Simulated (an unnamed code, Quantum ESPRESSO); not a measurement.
# Gate doping of 1T-HgBrI, 1 layer, part 7 of 8

Aim: where the induced charge goes and how the bands change when 1T-HgBrI, 1 layer is doped by a gate.

Quantum ESPRESSO 7.5; plane-wave DFT, PBE, GBRV ultrasoft pseudopotentials; geometry by the unnamed code with PAW datasets.

So far. Step 19 (Band structure: charge -0.1107 e against a gate): Along this path the valence top lies at Γ and the conduction bottom at Γ.

## (21) Projected density of states

Level of this step: projected DOS under the gate (Quantum ESPRESSO).

projwfc.x splits the states by atom and orbital; the spilling says how much the atomic basis misses.

Input file pdos.in:

```
&projwfc
  prefix = 'g3'
  outdir = './out'
  filpdos = 'pdos'
  Emin = -4.834
  Emax = 1.166
  DeltaE = 0.04
  ngauss = 0
  degauss = 0.005
/
```

Run with:

```bash
> OMP_NUM_THREADS=1 mpirun -n 4 projwfc.x -in pdos.in > pdos.out
```

Output:

```text
[banner, memory and clock lines left out]
Program PROJWFC v.7.5 starts

          URL

     ./out/g3.save/

     IMPORTANT: XC functional enforced from input :
     Exchange-correlation= PBE
                           (   1   4   3   4   0   0   0)
     Any further DFT definition will be discarded
     Please, verify this is what you really want

     Adding charged plate to compensate the charge of the system - add_gatefield
     see PRB 89, 245406 (2014), works only for 2D systems perpendicular to z
                                i.e. 3rd lattice vector is (0,0,c)

        prefactor of the potential in [Ha a.u.]:    -0.012354
               position of the gate within cell:     0.23157
         ion-gate + gate-gate contribution to the total energy:    -5.915624
                         gate-gate contribution:     0.010788

        Adding potential to prevent charge spilling into region of the gate
        Potential is linearly increased and decreased within the first/last eopreg of block_size
        block_size =  0.15970 in units of unit cell length
        block_height =  2.00000 in Ry

     Check: negative core charge=   -0.000001

     negative rho (up, down):  1.671E-04 0.000E+00

     Adding external electric field

     Computed dipole along edir(3) :
        Dipole               -0.9362 Ry au,         -2.3797 Debye
        Dipole field         -0.0044 Ry au,

        Potential amp.        0.4137 Ry
        Total length         46.8583 bohr

     Gaussian broadening (read from input): ngauss,degauss=   0    0.005000

     Calling projwave ....
     one sub-group per band group will be used

     linear algebra parallelized on   4 procs

  Problem Sizes
  natomwfc =           17
  nx       =            9
  nbnd     =           19
  nkstot   =           19
  npwx     =         2890
  nkb      =           54

     Atomic states used for projection
     (read from pseudopotential files):

     state #   1: atom   1 (I  ), wfc  1 (l=0 m= 1)
     state #   2: atom   1 (I  ), wfc  2 (l=1 m= 1)
     state #   3: atom   1 (I  ), wfc  2 (l=1 m= 2)
     state #   4: atom   1 (I  ), wfc  2 (l=1 m= 3)
     state #   5: atom   2 (Hg ), wfc  1 (l=2 m= 1)
     state #   6: atom   2 (Hg ), wfc  1 (l=2 m= 2)
     state #   7: atom   2 (Hg ), wfc  1 (l=2 m= 3)
     state #   8: atom   2 (Hg ), wfc  1 (l=2 m= 4)
     state #   9: atom   2 (Hg ), wfc  1 (l=2 m= 5)
     state #  10: atom   2 (Hg ), wfc  2 (l=0 m= 1)
     state #  11: atom   2 (Hg ), wfc  3 (l=1 m= 1)
     state #  12: atom   2 (Hg ), wfc  3 (l=1 m= 2)
     state #  13: atom   2 (Hg ), wfc  3 (l=1 m= 3)
     state #  14: atom   3 (Br ), wfc  1 (l=0 m= 1)
     state #  15: atom   3 (Br ), wfc  2 (l=1 m= 1)
     state #  16: atom   3 (Br ), wfc  2 (l=1 m= 2)
     state #  17: atom   3 (Br ), wfc  2 (l=1 m= 3)

[... projections of each state ...]
Lowdin Charges:

     Atom #   1: total charge =   6.9280, s =  1.7946,
     Atom #   1: total charge =   6.9280, p =  5.1334, pz=  1.7635, px=  1.6849, py=  1.6849,
     Atom #   1: total charge =   6.9280, d =  0.0000, dz2=  0.0000, dxz=  0.0000, dyz=  0.0000, dx2-y2=  0.0000, dxy=  0.0000,
     Atom #   2: total charge =  12.0924, s =  0.9885,
     Atom #   2: total charge =  12.0924, p =  1.1194, pz=  0.3829, px=  0.3683, py=  0.3683,
     Atom #   2: total charge =  12.0924, d =  9.9845, dz2=  1.9979, dxz=  1.9967, dyz=  1.9967, dx2-y2=  1.9966, dxy=  1.9966,
     Atom #   3: total charge =   7.0233, s =  1.8295,
     Atom #   3: total charge =   7.0233, p =  5.1938, pz=  1.8123, px=  1.6908, py=  1.6908,
     Atom #   3: total charge =   7.0233, d =  0.0000, dz2=  0.0000, dxz=  0.0000, dyz=  0.0000, dx2-y2=  0.0000, dxy=  0.0000,
     Spilling Parameter:   0.0026
```

This step gave:

| Property | Result |
| --- | --- |
| spilling of the projection | 0.0026 |

The density of states has structure finer than the step of the table below, so its rows give means over 0.25 eV, whole bins alone (the curve runs from -3.00 to 3.04 eV). Peaks (eV: height): -2.720: 4.47, -2.360: 8.39, -2.160: 8.14, 0.440: 6.93.

Gaussian width 0.005 Ry. Density of states against energy, zero at the Fermi level; means over each step:

energy (eV), density of states (states/eV a cell) and a bar:
```
    -2.75       3.10 #############
    -2.50       3.17 ##############
    -2.25       6.96 ##############################
    -2.00       4.76 #####################
    -1.75       1.57 #######
    -1.50       0.02 
    -1.25       0.00 
    -1.00       0.00 
    -0.75       0.00 
    -0.50       0.00 
    -0.25       0.02 
     0.00       1.26 #####
     0.25       2.93 #############
     0.50       3.77 ################
     0.75       0.02 
     1.00       0.00 
     1.25       0.00 
     1.50       0.00 
     1.75       0.00 
     2.00       0.00 
     2.25       0.00 
     2.50       0.00 
     2.75       0.03
```

Projected DOS an atom over height of the atomic layer and energy from the Fermi level. Columns are the atomic layers from the bottom up.

Values in states/eV, 22 rows by 3 columns, each cell a mean:
```
0.01 0.05 0.01
0.00 0.00 0.00
0.00 0.00 0.00
0.00 0.00 0.00
0.00 0.00 0.00
0.00 0.00 0.00
0.00 0.00 0.00
0.00 0.00 0.00
0.03 0.05 0.02
1.08 2.20 1.01
0.53 1.16 0.51
0.08 0.18 0.08
0.00 0.00 0.00
0.00 0.00 0.00
0.00 0.00 0.00
0.00 0.00 0.00
0.02 0.00 0.00
1.43 0.14 0.41
3.21 0.42 1.90
3.08 0.52 2.92
0.73 0.10 1.47
1.04 0.18 1.68
```
Columns: height of the atomic layer (Å) from 10.9 to 14.2 (not evenly spaced); rows upwards: energy from the Fermi level (eV) from -3.00 to 3.04.

The atomic orbitals miss 0.3 % of the occupied states; for empty states the projections can miss much more.

On so few k points the sharp peaks and dips of the DOS are largely sampling.

## (22) Ground state, with conv_thr = 1e-10

A sensitivity test on the input.

Input file g1.w0.in:

```
&control
  prefix = 'g1.w0'
  outdir = './out'
  pseudo_dir = './pseudo'
  calculation = 'scf'
  tprnfor = .true.
  tefield = .true.
  dipfield = .true.
  gate = .true.
/
&system
  ibrav = 0
  nat = 3
  ntyp = 3
  ecutwfc = 40
  ecutrho = 200
  occupations = 'smearing'
  smearing = 'fd'
  degauss = 0.004
  edir = 3
  emaxpos = 0.219567
  eopreg = 0.01
  eamp = 0.0
  zgate = 0.231567
  block = .true.
  block_1 = 0.151716
  block_2 = 0.311417
  block_height = 2.0
  tot_charge = -0.0443
  nbnd = 19
/
&electrons
  conv_thr = 1e-10
  mixing_beta = 0.4
  electron_maxstep = 120
  mixing_mode = 'local-TF'
/
ATOMIC_SPECIES
  I   126.9045  i_pbe_v1.uspp.F.UPF
  Hg  200.5920  hg_pbe_v1.uspp.F.UPF
  Br  79.9040  br_pbe_v1.4.uspp.F.UPF
CELL_PARAMETERS angstrom
  4.26680245090131 0.00000000000000 0.00000000000000
  -2.13340122545065 3.69515931541024 0.00000000000000
  0.00000000000000 0.00000000000000 25.04679076850000
ATOMIC_POSITIONS crystal
  I   0.666666666667 0.333333333333 0.434598354141
  Hg  -0.000000000000 -0.000000000000 0.505115192171
  Br  0.333333333333 0.666666666667 0.566682667688
K_POINTS automatic
  12 12 1 0 0 0
```

Run with:

```bash
> OMP_NUM_THREADS=1 mpirun -n 4 pw.x -nk 4 -in g1.w0.in > g1.w0.out
```

Output:

```text
[banner, memory and clock lines left out]
Program PWSCF v.7.5 starts
[citation notice left out]

[...]
Message from routine setup:
[...]
bravais-lattice index     =            0
     lattice parameter (alat)  =       8.0631  a.u.
     unit-cell volume          =    2664.9213 (a.u.)^3
     number of atoms/cell      =            3
     number of atomic types    =            3
     number of electrons       =        26.04
     number of Kohn-Sham states=           19
     kinetic-energy cutoff     =      40.0000  Ry
     charge density cutoff     =     200.0000  Ry
     scf convergence threshold =      1.0E-10
     mixing beta               =       0.4000
     number of iterations used =            8  local-TF  mixing
     Exchange-correlation=  SLA  PW   PBX  PBC
                           (   1   4   3   4   0   0   0)

[...]
PseudoPot. # 1 for I  read from file:
     ./pseudo/i_pbe_v1.uspp.F.UPF
     Pseudo is Ultrasoft + core correction, Zval =  7.0
     Generated by new atomic code, or converted to UPF format
     Using radial grid of  893 points,  6 beta functions with:
                l(1) =   0
                l(2) =   0
                l(3) =   1
                l(4) =   1
                l(5) =   2
                l(6) =   2
     Q(r) pseudized with  8 coefficients,  rinner =    1.500   1.500   1.500
                                                       1.500   1.500

     PseudoPot. # 2 for Hg read from file:
     ./pseudo/hg_pbe_v1.uspp.F.UPF
     Pseudo is Ultrasoft + core correction, Zval = 12.0
     Generated by new atomic code, or converted to UPF format
     Using radial grid of  985 points,  6 beta functions with:
                l(1) =   0
                l(2) =   0
                l(3) =   1
                l(4) =   1
                l(5) =   2
                l(6) =   2
     Q(r) pseudized with  8 coefficients,  rinner =    2.000   2.000   2.000
                                                       2.000   2.000

     PseudoPot. # 3 for Br read from file:
     ./pseudo/br_pbe_v1.4.uspp.F.UPF
     Pseudo is Ultrasoft + core correction, Zval =  7.0
     Generated by new atomic code, or converted to UPF format
     Using radial grid of  879 points,  6 beta functions with:
                l(1) =   0
                l(2) =   0
                l(3) =   1
                l(4) =   1
                l(5) =   2
                l(6) =   2
     Q(r) pseudized with  8 coefficients,  rinner =    1.100   1.100   1.100
                                                       1.100   1.100

     atomic species   valence    mass     pseudopotential
     I                 7.00   126.90450     I ( 1.00)
     Hg               12.00   200.59200     Hg( 1.00)
     Br                7.00    79.90400     Br( 1.00)

      6 Sym. Ops. (no inversion) found

                                    s                        frac. trans.

      isym =  1     identity

 cryst.   s( 1) = (     1          0          0      )
                  (     0          1          0      )
                  (     0          0          1      )

 cart.    s( 1) = (  1.0000000 -0.0000000  0.0000000 )
                  (  0.0000000  1.0000000  0.0000000 )
                  (  0.0000000  0.0000000  1.0000000 )

      isym =  2     120 deg rotation - cryst. axis [0,0,1]

 cryst.   s( 2) = (     0          1          0      )
                  (    -1         -1          0      )
                  (     0          0          1      )

 cart.    s( 2) = ( -0.5000000 -0.8660254  0.0000000 )
                  (  0.8660254 -0.5000000  0.0000000 )
                  (  0.0000000  0.0000000  1.0000000 )

      isym =  3     120 deg rotation - cryst. axis [0,0,-1]

 cryst.   s( 3) = (    -1         -1          0      )
                  (     1          0          0      )
                  (     0          0          1      )

 cart.    s( 3) = ( -0.5000000  0.8660254  0.0000000 )
                  ( -0.8660254 -0.5000000  0.0000000 )
                  (  0.0000000  0.0000000  1.0000000 )

      isym =  4     inv. 180 deg rotation - cart. axis [1,0,0]

 cryst.   s( 4) = (    -1          0          0      )
                  (     1          1          0      )
                  (     0          0          1      )

 cart.    s( 4) = ( -1.0000000  0.0000000  0.0000000 )
                  (  0.0000000  1.0000000  0.0000000 )
                  (  0.0000000  0.0000000  1.0000000 )

      isym =  5     inv. 180 deg rotation - cryst. axis [0,1,0]

 cryst.   s( 5) = (     1          1          0      )
                  (     0         -1          0      )
                  (     0          0          1      )

 cart.    s( 5) = (  0.5000000  0.8660254  0.0000000 )
                  (  0.8660254 -0.5000000  0.0000000 )
                  (  0.0000000  0.0000000  1.0000000 )

      isym =  6     inv. 180 deg rotation - cryst. axis [1,1,0]

 cryst.   s( 6) = (     0         -1          0      )
                  (    -1          0          0      )
                  (     0          0          1      )

 cart.    s( 6) = (  0.5000000 -0.8660254  0.0000000 )
                  ( -0.8660254 -0.5000000  0.0000000 )
                  (  0.0000000  0.0000000  1.0000000 )

[...]
number of k points=    19  Fermi-Dirac smearing, width (Ry)=  0.0040
[...]
Dense  grid:   127065 G-vectors     FFT dimensions: (  40,  40, 216)

     Smooth grid:    91031 G-vectors     FFT dimensions: (  36,  36, 192)

[...]
negative rho (up, down):  1.462E-02 0.000E+00

[...]
Dipole               -0.2693 Ry au,         -0.6844 Debye
[...]
total energy              =    -222.38164777 Ry
     estimated scf accuracy    <       0.00091256 Ry

     iteration #  6     ecut=    40.00 Ry     beta= 0.40
[...]
[...]
------------------
[...]
negative rho (up, down):  1.241E-02 0.000E+00

[...]
Dipole               -0.2513 Ry au,         -0.6387 Debye
[...]
total energy              =    -222.38157056 Ry
     estimated scf accuracy    <       0.00074579 Ry

[...]
iteration # 19     ecut=    40.00 Ry     beta= 0.40
[...]
[...]
------------------
[...]
negative rho (up, down):  1.717E-04 0.000E+00

[...]
Dipole               -0.4346 Ry au,         -1.1047 Debye
[...]
total energy              =    -222.38103317 Ry
     estimated scf accuracy    <          3.4E-09 Ry

     iteration # 20     ecut=    40.00 Ry     beta= 0.40
[...]
[...]
------------------
[...]
negative rho (up, down):  1.717E-04 0.000E+00

[...]
Dipole               -0.4346 Ry au,         -1.1047 Debye
[...]
total energy              =    -222.38103317 Ry
     estimated scf accuracy    <          5.2E-10 Ry

     iteration # 21     ecut=    40.00 Ry     beta= 0.40
[...]
[...]
------------------
[...]
negative rho (up, down):  1.710E-04 0.000E+00

[...]
Dipole               -0.4347 Ry au,         -1.1048 Debye
[...]
total energy              =    -222.38103317 Ry
     estimated scf accuracy    <          1.7E-10 Ry

     iteration # 22     ecut=    40.00 Ry     beta= 0.40
[...]
[...]
------------------
[...]
negative rho (up, down):  1.693E-04 0.000E+00

[...]
Dipole               -0.4347 Ry au,         -1.1048 Debye
[...]
End of self-consistent calculation

          k = 0.0000 0.0000 0.0000 ( 11393 PWs)   bands (ev):

   -17.5175 -15.5174  -9.5830  -9.5830  -9.4143  -9.1724  -9.1724  -7.3494
    -4.8143  -4.6527  -4.6527  -3.7239  -3.7239  -2.0750   0.8382   2.4333
     2.8521   3.0047   3.0048

     occupation numbers
     1.0000   1.0000   1.0000   1.0000   1.0000   1.0000   1.0000   1.0000
     1.0000   1.0000   1.0000   1.0000   1.0000   0.3262   0.0000   0.0000
     0.0000   0.0000   0.0000

          k = 0.0000 0.0962 0.0000 ( 11322 PWs)   bands (ev):

   -17.5051 -15.4977  -9.5719  -9.5703  -9.3945  -9.1796  -9.1734  -7.3759
    -4.8343  -4.7684  -4.6955  -3.9497  -3.7536  -1.9117   1.0923   2.3971
     2.6721   2.9655   3.1081

     occupation numbers
     1.0000   1.0000   1.0000   1.0000   1.0000   1.0000   1.0000   1.0000
     1.0000   1.0000   1.0000   1.0000   1.0000   0.0235   0.0000   0.0000
     0.0000   0.0000   0.0000

[...]
the Fermi energy is    -2.1145 ev

!    total energy              =    -222.38103318 Ry
     estimated scf accuracy    <          4.8E-11 Ry
     smearing contrib. (-TS)   =      -0.00049803 Ry
     internal energy E=F+TS    =    -222.38053515 Ry

     The total energy is F=E-TS. E is the sum of the following terms:
     one-electron contribution =    -818.16454329 Ry
     hartree contribution      =     418.73451598 Ry
     xc contribution           =    -113.56354576 Ry
     ewald contribution        =     292.98464439 Ry
     electric field correction =       0.00089097 Ry
     gate field correction     =      -2.37249743 Ry

     convergence has been achieved in  22 iterations

     negative rho (up, down):  1.693E-04 0.000E+00

     Forces acting on atoms (cartesian axes, Ry/au):

     atom    1 type  1   force =     0.00000000    0.00000000   -0.00320866
     atom    2 type  2   force =     0.00000000    0.00000000    0.00283660
     atom    3 type  3   force =     0.00000000    0.00000000    0.00037207
     The non-local contrib.  to forces
     atom    1 type  1   force =     0.00000000   -0.00000000    0.08974741
     atom    2 type  2   force =     0.00000000    0.00000000    0.03176344
     atom    3 type  3   force =     0.00000000    0.00000000    0.02325481
     The ionic contribution  to forces
     atom    1 type  1   force =    -0.00000000    0.00000000  -21.70089033
     atom    2 type  2   force =    -0.00000000    0.00000000    0.57690613
     atom    3 type  3   force =     0.00000000   -0.00000000   21.12398420
     The local contribution  to forces
     atom    1 type  1   force =    -0.00000000    0.00000000   21.55233558
     atom    2 type  2   force =     0.00000000    0.00000000   -0.70548612
     atom    3 type  3   force =     0.00000000   -0.00000000  -21.21452967
     The core correction contribution to forces
     atom    1 type  1   force =     0.00000000   -0.00000000   -0.01375986
     atom    2 type  2   force =     0.00000000    0.00000000   -0.00281853
     atom    3 type  3   force =    -0.00000000    0.00000000    0.01660229
     The Hubbard contrib.    to forces
     atom    1 type  1   force =     0.00000000    0.00000000    0.00000000
     atom    2 type  2   force =     0.00000000    0.00000000    0.00000000
     atom    3 type  3   force =     0.00000000    0.00000000    0.00000000
     The SCF correction term to forces
     atom    1 type  1   force =    -0.00000000   -0.00000000    0.00000836
     atom    2 type  2   force =    -0.00000000   -0.00000000   -0.00000461
     atom    3 type  3   force =    -0.00000000    0.00000000   -0.00000624

     Gate contribution to forces:
     atom    1 type  1   force =     0.00000000   -0.00000000    0.04110728
     atom    2 type  2   force =     0.00000000   -0.00000000    0.05373623
     atom    3 type  3   force =     0.00000000   -0.00000000    0.02282378

     Total force =     0.004299     Total SCF correction =     0.000011

[...]
```

The Fermi energy comes to -2.115 eV against -2.114 eV, on pw.x's own zeros, which move with the slab's dipole; no bands were compared.

[end of part 7 of 8]

[Logs are printed without paths, hosts, clocks, repeated set-up lines and the standing remarks that a program may print on its own settings, such as how far it seeks lower states.]

[Hosts, paths, dates, database ids (printed as entryN), source tags and the programs' standing remarks are cut or masked in the printed files.]

[Maps of the electrostatic potential energy from the unnamed code leave out the sawtooth potential of an applied field or a dipole correction, so their vacuum need not be flat; planar profiles and work functions include it.]
